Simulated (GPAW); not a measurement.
Two runs on Zn2CdS3 (ordered alloy, started on the zincblende lattice) (P3m1).

The structure was built from a prototype and need not be the compound's stable phase.

```cif
data_structure
_symmetry_space_group_name_H-M 'P 1'
_symmetry_Int_Tables_number 1
_cell_length_a 3.8319
_cell_length_b 3.8319
_cell_length_c 9.5054
_cell_angle_alpha 90.000
_cell_angle_beta 90.000
_cell_angle_gamma 120.000
_cell_volume 120.87
loop_
_atom_site_label
_atom_site_type_symbol
_atom_site_fract_x
_atom_site_fract_y
_atom_site_fract_z
_atom_site_occupancy
Zn1 Zn 0.00000 0.00000 0.99069 1
S2 S 0.66667 0.33333 0.91578 1
Zn3 Zn 0.66667 0.33333 0.67481 1
S4 S 0.33333 0.66667 0.59911 1
Cd5 Cd 0.33333 0.66667 0.33920 1
S6 S 0.00000 0.00000 0.23041 1
```

The structure was relaxed with LDA. The structure type comes from a generator and need not be one that this composition takes. The runs that relaxed it are not among those shown.

The first (GPAW, G0W0 on LDA, PAW, 3×3×2 mesh, 189 bands, screening to 78 eV, Godby-Needs plasmon pole) moved the gap on the mesh from 1.41 eV to 2.65 eV.

Question: What gap does the second give (GPAW, G0W0 on LDA, PAW, 3×3×2 mesh, 189 bands, screening to 78 eV, full frequency, Hilbert transform)?

2.64 eV, that is −0.01 eV from the first. These two treatments agree here; that need not hold for other pole counts or grids.

These stock PAW sets were not made for GW.

In the G0W0 run levels were corrected at 1 k point alone, so a gap called «on the mesh» is the least over those, and an edge elsewhere would be missed.

Wall times in the study that this comes from, which may hold more runs than are used here (GPAW, LDA, Zn2CdS3, 6 atoms, cutoff 600 eV), all on 4 MPI ranks of Arm Neoverse V1, shared host:

| run | k-mesh | bands | screening cutoff | frequencies | wall time |
| --- | --- | --- | --- | --- | --- |
| SCF | 6×6×4 | – | – | – | 2.4 min |
| states at fixed density | 3×3×2 | 416 | – | – | 2.8 min |
| G0W0 | 3×3×2 | 189 | 78 eV | plasmon pole | 56 s |
| G0W0 | 3×3×2 | 189 | 78 eV | full frequency | 1.8 min |

Each time is that of one step. Some steps read the files of earlier runs, which need not all be listed here.

[Paths, hosts, dates, memory and timing lines, banners, echoed tables and standing remarks are left out of the program output.]

[Logs are printed without paths, hosts, clocks, repeated set-up lines and the standing remarks that a program may print on its own settings, such as how far it seeks lower states.]

[Runs of the session that timed out or met a known fault of the program may be left out.]

[Hosts, paths, dates, database ids (printed as entryN), source tags and the programs' standing remarks are cut or masked in the printed files.]
